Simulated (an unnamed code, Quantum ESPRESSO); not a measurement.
# Cr(100), 5 layers against a metal electrode, part 2 of 8

Wanted: the capacitance of Cr(100), 5 layers by the effective screening medium.

Quantum ESPRESSO 7.5; plane-wave DFT, PBE, GBRV ultrasoft pseudopotentials; geometry by the unnamed code with PAW datasets.

So far. Step 2 (Relaxation with the unnamed code): The relaxation lowers the energy by 4 meV an atom. Held were the atoms numbered 1, 2 and 3; the forces quoted are those on the free ones.

## Step 3: SCF with pw.x: charge -0.0249 e

ESM with bc3 puts vacuum below and a metal electrode at the cell's upper end, z = c/2, which holds the counter charge and sets the zero of potential. tot_charge counts missing electrons, so a negative value adds electrons. The energies and forces that the log prints for charged cells are not used here.

Level of this step: plane-wave DFT, PBE, GBRV ultrasoft pseudopotentials (Quantum ESPRESSO 7.5).

The input, q0.in:

```
&control
  prefix = 'q0'
  outdir = './out'
  pseudo_dir = './pseudo'
  calculation = 'scf'
  tprnfor = .true.
/
&system
  ibrav = 0
  nat = 5
  ntyp = 2
  ecutwfc = 40
  ecutrho = 200
  occupations = 'smearing'
  smearing = 'mv'
  degauss = 0.02
  assume_isolated = 'esm'
  esm_bc = 'bc3'
  tot_charge = -0.0249
  nspin = 2
  starting_magnetization(1) = 0.33
  starting_magnetization(2) = -0.33
/
&electrons
  conv_thr = 1e-08
  mixing_beta = 0.4
  electron_maxstep = 120
  mixing_mode = 'local-TF'
/
ATOMIC_SPECIES
  Cr  51.9961  cr_pbe_v1.5.uspp.F.UPF
  Cr2 51.9961  cr_pbe_v1.5.uspp.F.UPF
CELL_PARAMETERS angstrom
  2.88000000000000 0.00000000000000 0.00000000000000
  0.00000000000000 2.88000000000000 0.00000000000000
  0.00000000000000 0.00000000000000 20.76000000000000
ATOMIC_POSITIONS crystal
  Cr  0.000000000000 0.000000000000 -0.016916359683
  Cr2 0.500000000000 0.500000000000 0.052447802217
  Cr  0.000000000000 0.000000000000 0.121811964017
  Cr2 0.500000000000 0.500000000000 0.192892347642
  Cr  -0.000000000000 0.000000000000 0.257764143883
K_POINTS automatic
  8 8 1 0 0 0
```

Run with:

```sh
$ OMP_NUM_THREADS=1 mpirun -n 4 pw.x -nk 4 -in q0.in > q0.out
```

What it wrote:

```text
Program PWSCF v.7.5 starts
[citation notice left out]

     Parallel version (MPI & OpenMP), running on       4 processor cores
     Number of MPI processes:                 4
     Threads/MPI process:                     1

     MPI processes distributed on     1 nodes
[...]
Current dimensions of program PWSCF are:
     Max number of different atomic species (ntypx) = 10
     Max number of k-points (npk) =  40000
     Max angular momentum in pseudopotentials (lmaxx) =  4
     Message from routine setup:
     using ibrav=0 with symmetry is DISCOURAGED, use correct ibrav instead

     K-points division:     npool     =       4
     Subspace diagonalization in iterative solution of the eigenvalue problem:
     a serial algorithm will be used

     G-vector sticks info
     --------------------
     sticks:   dense  smooth     PW     G-vecs:    dense   smooth      PW
     Sum         481     373    121                55689    39681    7161

     Using Slab Decomposition

     bravais-lattice index     =            0
     lattice parameter (alat)  =       5.4424  a.u.
     unit-cell volume          =    1162.0075 (a.u.)^3
     number of atoms/cell      =            5
     number of atomic types    =            2
     number of electrons       =        70.02
     number of Kohn-Sham states=           42
     kinetic-energy cutoff     =      40.0000  Ry
     charge density cutoff     =     200.0000  Ry
     scf convergence threshold =      1.0E-08
     mixing beta               =       0.4000
     number of iterations used =            8  local-TF  mixing
     Exchange-correlation=  SLA  PW   PBX  PBC
                           (   1   4   3   4   0   0   0)

     Effective Screening Medium Method
     =================================
     Boundary Conditions: Vacuum-Slab-Metal
     total charge in unit cell        =  -0.0249
     grid points for fit at edges     =        4

     celldm(1)=   5.442411  celldm(2)=   0.000000  celldm(3)=   0.000000
     celldm(4)=   0.000000  celldm(5)=   0.000000  celldm(6)=   0.000000

     crystal axes: (cart. coord. in units of alat)
               a(1) = (   1.000000   0.000000   0.000000 )
               a(2) = (   0.000000   1.000000   0.000000 )
               a(3) = (   0.000000   0.000000   7.208333 )

     reciprocal axes: (cart. coord. in units 2 pi/alat)
               b(1) = (  1.000000  0.000000  0.000000 )
               b(2) = (  0.000000  1.000000  0.000000 )
               b(3) = (  0.000000  0.000000  0.138728 )

     PseudoPot. # 1 for Cr read from file:
     ./pseudo/cr_pbe_v1.5.uspp.F.UPF
     Pseudo is Ultrasoft + core correction, Zval = 14.0
     Generated by new atomic code, or converted to UPF format
     Using radial grid of  857 points,  6 beta functions with:
                l(1) =   0
                l(2) =   0
                l(3) =   1
                l(4) =   1
                l(5) =   2
                l(6) =   2
     Q(r) pseudized with  8 coefficients,  rinner =    0.950   0.950   0.950
                                                       0.950   0.950

     PseudoPot. # 2 for Cr read from file:
     ./pseudo/cr_pbe_v1.5.uspp.F.UPF
     Pseudo is Ultrasoft + core correction, Zval = 14.0
     Generated by new atomic code, or converted to UPF format
     Using radial grid of  857 points,  6 beta functions with:
                l(1) =   0
                l(2) =   0
                l(3) =   1
                l(4) =   1
                l(5) =   2
                l(6) =   2
     Q(r) pseudized with  8 coefficients,  rinner =    0.950   0.950   0.950
                                                       0.950   0.950

     atomic species   valence    mass     pseudopotential
     Cr               14.00    51.99610     Cr( 1.00)
     Cr2              14.00    51.99610     Cr( 1.00)

     Starting magnetic structure
     atomic species   magnetization
     Cr              0.330
     Cr2            -0.330

      8 Sym. Ops. (no inversion) found

   Cartesian axes

     site n.     atom                  positions (alat units)
         1        Cr     tau(   1) = (   0.0000000   0.0000000  -0.1219388  )
         2        Cr2    tau(   2) = (   0.5000000   0.5000000   0.3780612  )
         3        Cr     tau(   3) = (   0.0000000   0.0000000   0.8780612  )
         4        Cr2    tau(   4) = (   0.5000000   0.5000000   1.3904323  )
         5        Cr     tau(   5) = (   0.0000000   0.0000000   1.8580499  )

     number of k points=    15  Marzari-Vanderbilt smearing, width (Ry)=  0.0200
                       cart. coord. in units 2pi/alat
        k(    1) = (   0.0000000   0.0000000   0.0000000), wk =   0.0156250
        k(    2) = (   0.0000000   0.1250000   0.0000000), wk =   0.0625000
        k(    3) = (   0.0000000   0.2500000   0.0000000), wk =   0.0625000
        k(    4) = (   0.0000000   0.3750000   0.0000000), wk =   0.0625000
        k(    5) = (   0.0000000  -0.5000000   0.0000000), wk =   0.0312500
        k(    6) = (   0.1250000   0.1250000   0.0000000), wk =   0.0625000
        k(    7) = (   0.1250000   0.2500000   0.0000000), wk =   0.1250000
        k(    8) = (   0.1250000   0.3750000   0.0000000), wk =   0.1250000
        k(    9) = (   0.1250000  -0.5000000   0.0000000), wk =   0.0625000
        k(   10) = (   0.2500000   0.2500000   0.0000000), wk =   0.0625000
[...]
k(   15) = (  -0.5000000  -0.5000000   0.0000000), wk =   0.0156250

     Dense  grid:    55689 G-vectors     FFT dimensions: (  25,  25, 180)

     Smooth grid:    39681 G-vectors     FFT dimensions: (  24,  24, 160)

     Check: negative core charge=   -0.000006
     Generating pointlists ...
     new r_m :   0.3497 (alat units)  1.9032 (a.u.) for type    1
     new r_m :   0.3497 (alat units)  1.9032 (a.u.) for type    2

     Initial potential from superposition of free atoms

     starting charge      64.9999, renormalised to      70.0249

     negative rho (up, down):  5.892E-03 2.996E-03
     Starting wfcs are   50 randomized atomic wfcs

     Self-consistent Calculation

     iteration #  1     ecut=    40.00 Ry     beta= 0.40
     Davidson diagonalization with overlap
     ethr =  1.00E-02,  avg # of iterations = 10.1

     negative rho (up, down):  1.249E-02 1.342E-02

[...]
total energy              =    -877.27203951 Ry
     estimated scf accuracy    <       0.00503565 Ry

     total magnetization       =     4.18 Bohr mag/cell
     absolute magnetization    =    11.66 Bohr mag/cell

[...]
iteration # 35     ecut=    40.00 Ry     beta= 0.40
[...]
negative rho (up, down):  1.258E-03 1.156E-02

[...]
total energy              =    -877.25262221 Ry
     estimated scf accuracy    <       0.00000095 Ry

     total magnetization       =     4.12 Bohr mag/cell
     absolute magnetization    =    11.08 Bohr mag/cell

     iteration # 36     ecut=    40.00 Ry     beta= 0.40
[...]
negative rho (up, down):  1.260E-03 1.155E-02

[...]
total energy              =    -877.25267502 Ry
     estimated scf accuracy    <       0.00000044 Ry

     total magnetization       =     4.12 Bohr mag/cell
     absolute magnetization    =    11.08 Bohr mag/cell

     iteration # 37     ecut=    40.00 Ry     beta= 0.40
[...]
negative rho (up, down):  1.264E-03 1.155E-02

[...]
total energy              =    -877.25274918 Ry
     estimated scf accuracy    <       0.00000009 Ry

     total magnetization       =     4.12 Bohr mag/cell
     absolute magnetization    =    11.07 Bohr mag/cell

     iteration # 38     ecut=    40.00 Ry     beta= 0.40
[...]
negative rho (up, down):  1.257E-03 1.154E-02

[...]
total energy              =    -877.25276806 Ry
     estimated scf accuracy    <       0.00000054 Ry

     total magnetization       =     4.12 Bohr mag/cell
     absolute magnetization    =    11.07 Bohr mag/cell

     iteration # 39     ecut=    40.00 Ry     beta= 0.40
[...]
negative rho (up, down):  1.255E-03 1.154E-02

[...]
total energy              =    -877.25277035 Ry
     estimated scf accuracy    <       0.00000013 Ry

     total magnetization       =     4.12 Bohr mag/cell
     absolute magnetization    =    11.07 Bohr mag/cell

     iteration # 40     ecut=    40.00 Ry     beta= 0.40
[...]
negative rho (up, down):  1.256E-03 1.154E-02

[...]
total energy              =    -877.25279162 Ry
     estimated scf accuracy    <       0.00000003 Ry

     total magnetization       =     4.12 Bohr mag/cell
     absolute magnetization    =    11.06 Bohr mag/cell

     iteration # 41     ecut=    40.00 Ry     beta= 0.40
[...]
negative rho (up, down):  1.254E-03 1.154E-02

[...]
total energy              =    -877.25277866 Ry
     estimated scf accuracy    <       0.00000002 Ry

     total magnetization       =     4.12 Bohr mag/cell
     absolute magnetization    =    11.06 Bohr mag/cell

     iteration # 42     ecut=    40.00 Ry     beta= 0.40
[...]
negative rho (up, down):  1.253E-03 1.154E-02

     Magnetic moment per site  (integrated on atomic sphere of radius R)
     atom   1 (R=0.350)  charge= 12.0234  magn=  2.6471
     atom   2 (R=0.350)  charge= 12.1306  magn= -1.6255
     atom   3 (R=0.350)  charge= 12.1259  magn=  1.4107
     atom   4 (R=0.350)  charge= 12.1511  magn= -1.5353
     atom   5 (R=0.350)  charge= 12.0535  magn=  2.4766

[...]
End of self-consistent calculation

 ------ SPIN UP ------------

          k = 0.0000 0.0000 0.0000 (  5039 PWs)   bands (ev):

   -74.6500 -74.6202 -74.3215 -72.6299 -72.5591 -46.1433 -46.1215 -45.8710
   -45.8710 -45.8462 -45.8462 -45.7236 -45.5825 -45.5825 -43.9489 -43.9384
   -43.9384 -43.8639 -43.8639 -43.8335  -9.2370  -7.7938  -6.2823  -5.8442
    -5.7878  -5.3761  -5.1548  -4.2371  -3.1223  -3.0503  -2.9714  -2.9714
    -2.9505  -2.9505  -2.9126  -2.9126  -2.7394  -2.3913  -2.0266  -1.9755
    -1.0329  -0.8982

          k = 0.0000 0.1250 0.0000 (  4991 PWs)   bands (ev):

   -74.6476 -74.6175 -74.3186 -72.6290 -72.5579 -46.1436 -46.1230 -45.8934
   -45.8692 -45.8678 -45.8419 -45.7217 -45.6081 -45.5778 -43.9588 -43.9403
   -43.9394 -43.8827 -43.8658 -43.8301  -8.9189  -7.5193  -6.0914  -5.7086
    -5.6044  -5.3254  -4.9837  -4.1918  -3.5311  -3.3419  -3.2617  -3.1712
    -2.9973  -2.9065  -2.6676  -2.6385  -2.4785  -2.3731  -2.3178  -1.6591
    -1.0197  -0.9585

          k = 0.0000 0.2500 0.0000 (  4965 PWs)   bands (ev):

   -74.6418 -74.6109 -74.3116 -72.6267 -72.5550 -46.1452 -46.1267 -45.9465
   -45.9229 -45.8599 -45.8313 -45.7201 -45.6676 -45.5664 -44.0069 -43.9455
   -43.9406 -43.9021 -43.8701 -43.8248  -8.0380  -6.8339  -5.7817  -5.4684
    -5.3686  -5.1179  -4.3475  -3.8527  -3.7781  -3.6968  -3.5363  -3.5188
    -3.0701  -3.0485  -2.9831  -2.5607  -2.3315  -2.1434  -1.7877  -1.1743
    -1.1472  -1.0333

          k = 0.0000 0.3750 0.0000 (  4953 PWs)   bands (ev):

   -74.6360 -74.6044 -74.3045 -72.6245 -72.5521 -46.1485 -46.1297 -45.9989
   -45.9757 -45.8521 -45.8208 -45.7246 -45.7199 -45.5546 -44.0566 -43.9735
   -43.9513 -43.8876 -43.8740 -43.8199  -6.8605  -6.2695  -5.6875  -5.4352
    -5.2914  -4.5416  -4.0092  -3.8570  -3.8053  -3.7472  -3.6322  -3.3336
    -3.2429  -2.8328  -2.7598  -2.6078  -2.2624  -1.7304  -1.5970  -1.2017
    -0.9439  -0.8634

          k = 0.0000-0.5000 0.0000 (  4962 PWs)   bands (ev):

   -74.6336 -74.6017 -74.3015 -72.6236 -72.5509 -46.1505 -46.1305 -46.0206
   -45.9975 -45.8489 -45.8165 -45.7474 -45.7202 -45.5496 -44.0778 -43.9871
   -43.9539 -43.8815 -43.8754 -43.8174  -6.1927  -6.0441  -5.7803  -5.4471
    -5.2792  -4.1180  -4.1071  -3.9997  -3.8894  -3.6059  -3.5783  -3.3860
    -3.3758  -2.8855  -2.2912  -2.2094  -2.0469  -1.8236  -1.2867  -1.0399
    -0.9954  -0.8114

          k = 0.1250 0.1250 0.0000 (  4979 PWs)   bands (ev):

   -74.6453 -74.6149 -74.3158 -72.6278 -72.5565 -46.1432 -46.1232 -45.8912
   -45.8896 -45.8675 -45.8630 -45.7201 -45.6043 -45.6024 -43.9649 -43.9556
   -43.9316 -43.8861 -43.8809 -43.8285  -8.6095  -7.2417  -5.8620  -5.5261
    -5.4697  -5.1248  -4.9634  -4.1967  -3.7433  -3.5110  -3.4168  -3.1312
    -3.0667  -2.9853  -2.9522  -2.7429  -2.3873  -2.2994  -2.2278  -1.4312
    -0.8802  -0.7516

[...]
the Fermi energy is    -2.0528 ev

!    total energy              =    -877.25277468 Ry
     estimated scf accuracy    <          6.0E-09 Ry
     smearing contrib. (-TS)   =       0.00173449 Ry
     internal energy E=F+TS    =    -877.25450916 Ry

     The total energy is F=E-TS. E is the sum of the following terms:
     one-electron contribution =  -52736.96235406 Ry
     hartree contribution      =   26354.29737530 Ry
     xc contribution           =    -112.42213262 Ry
     ewald contribution        =   25617.83260222 Ry

     total magnetization       =     4.12 Bohr mag/cell
     absolute magnetization    =    11.06 Bohr mag/cell

     convergence has been achieved in  42 iterations

     negative rho (up, down):  1.253E-03 1.154E-02

     Forces acting on atoms (cartesian axes, Ry/au):

     atom    1 type  1   force =     0.00000000    0.00000000    0.01444269
     atom    2 type  2   force =     0.00000000    0.00000000   -0.01485458
     atom    3 type  1   force =     0.00000000    0.00000000   -0.00346482
     atom    4 type  2   force =     0.00000000    0.00000000   -0.00025835
     atom    5 type  1   force =     0.00000000    0.00000000    0.00288541

     Total force =     0.021205     Total SCF correction =     0.000587

[...]
=------------------------------------------------------------------------------=
   JOB DONE.
=------------------------------------------------------------------------------=
[...]
```

This step gave:

| Quantity | Value |
| --- | --- |
| Fermi energy | -2.053 eV |
| magnetization | 4.12 μB |
| absolute magnetization | 11.06 μB |
| site moments | 2.647, -1.625, 1.411, -1.535, 2.477 μB |
| slope of the potential below | -0.003876 eV/Å |
| vacuum line at the lower end of the cell, over the Fermi level | 3.712 eV |
| slope of the potential above | -0.5341 eV/Å |
| vacuum line at the upper end of the cell, over the Fermi level | 2.054 eV |

The potential energy, planar mean oscillates, so the rows of the table below give means over windows of 1.5 Å about each position, cut where the curve ends. Its maxima inside the range that stand out by 2 % of the span (Å: eV): 0.3: -6.97, 1.9: -7.12, 3.2: -6.56, 4.7: -8.80, 7.7: 3.22. Its minima: -0.3: -18.1, 1.0: -18.4, 2.5: -18.4, 4.0: -18.6, 5.3: -18.2.

Electrostatic potential energy of an electron; zero at the Fermi level. Potential energy, planar mean against z; means over each step:

z (Å), potential energy, planar mean (eV) and a bar from the least value:
```
    -9.63        3.7 ##############################
    -8.13        3.7 ##############################
    -6.63        3.7 ##############################
    -5.13        3.7 ##############################
    -3.63        3.6 ##############################
    -2.13        2.7 ############################
    -0.63      -10.2 ####
     0.87      -12.6 
     2.37      -12.5 
     3.87      -12.6 
     5.37      -11.9 #
     6.87        2.0 ###########################
     8.37        3.0 #############################
     9.87        2.4 ############################
```

The run needed 42 iterations to bring the estimated error under 1e-08 Ry. The cell keeps a moment of 4.1 μB; the absolute moment is much larger, so some atoms point against the others, which may be a metastable state.

Inside the slab this potential holds the local part of the pseudopotentials, which can be repulsive at the nuclei; only its value in the vacuum has a meaning of its own.

Gauss's law asks for a slope of 180.95 q/A = -0.543 eV/Å in the gap; the run gives -0.534.

(Continued in part 3 of 8.)

[Logs are printed without paths, hosts, clocks, repeated set-up lines and the standing remarks that a program may print on its own settings, such as how far it seeks lower states.]

[Hosts, paths, dates, database ids (printed as entryN), source tags and the programs' standing remarks are cut or masked in the printed files.]

[Maps of the electrostatic potential energy from the unnamed code leave out the sawtooth potential of an applied field or a dipole correction, so their vacuum need not be flat; planar profiles and work functions include it.]
